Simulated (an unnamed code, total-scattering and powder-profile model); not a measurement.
**Cell from a noisy scan: HAuS2**

Simulated profile: kinematic lines, pseudo-Voigt shape with a Gaussian part from the instrument and a Lorentzian part 0.9λ/(D cos θ) + 4ε tan θ from the sample; no absorption or asymmetry.

Set-up: Mo Kα1+Kα2 X-rays, λ = 0.709319 Å (Kα1); 2° to 18° in steps of 0.02°; instrument width H² = U tan²θ + V tan θ + W with U = 0.0188, V = -0.0015, W = 0.00454 deg²; strongest peak 3000 counts, Poisson noise, background 5 % of it at low angle. The phase is pure HAuS2. A made-up structure: cell and coordinates come from a PBE relaxation of a made-up starting structure. Peaks picked from the smoothed scan:

| 2θ (°) | height | FWHM (°) |
| --- | --- | --- |
| 4.246 | 8.1 | 0.082 |
| 8.493 | 55.9 | 0.068 |
| 8.641 | 100.0 | 0.099 |
| 11.345 | 9.3 | 0.107 |
| 12.271 | 17.0 | 0.132 |
| 12.734 | 2.1 | 0.130 |
| 13.762 | 24.5 | 0.134 |
| 14.400 | 4.1 | 0.094 |
| 14.806 | 15.6 | 0.144 |
| 15.066 | 5.8 | 0.071 |
| 16.186 | 30.9 | 0.090 |
| 17.201 | 16.1 | 0.049 |
| 17.308 | 17.6 | 0.190 |

Picked widths are read at half the prominence, so those of peaks with close neighbours or at the end of the range are artefacts. Each line has a Kα2 partner, which isn't picked apart here.

**Task.** Index the well-separated peaks and refine the cell.

On orthorhombic axes (1/d² = h²/a² + k²/b² + l²/c²) the peaks free of neighbours at other d are 4.246° = 010, 11.345° = 021, 12.271° = 110, 12.734° = 030, 13.762° = 101, 14.806° = 031, 15.066° = 002, 16.186° = 121. Least squares on the picked positions gives a = 3.5366 Å, b = 9.5920 Å, c = 5.4102 Å, r.m.s. 0.0032° in 2θ. The other picked peaks are weak, overlap or lie at the end of the range, and are left out of the fit. Where Kα1 and Kα2 aren't resolved the maximum lies above the Kα1 position, which biases the cell low.

The simulation used a = 3.5366 Å, b = 9.5921 Å, c = 5.4113 Å in Pmn2_1, with microstrain 0.0002; 16 lines above 0.2 % of the strongest lie in the range and 13 maxima were picked. The fitted edges miss the true ones by up to 0.0011 Å.

In the true structure no condition holds for general hkl: the lattice is primitive. Further conditions: h0l: h+l=2n (conditions on zones mark glide planes, those on rows screw axes). Absences alone leave P2_1nm, Pmn2_1 and Pmnm; intensities must choose among them.

The run (unnamed code, cell relaxation, PBE, HAuS2, 8 atoms, k-mesh 7×3×5, cutoff 420 eV) took 30 s on 4 threads of Intel Xeon Platinum 8559C (Emerald Rapids), shared host.

[A formula made up here can match a known compound.]
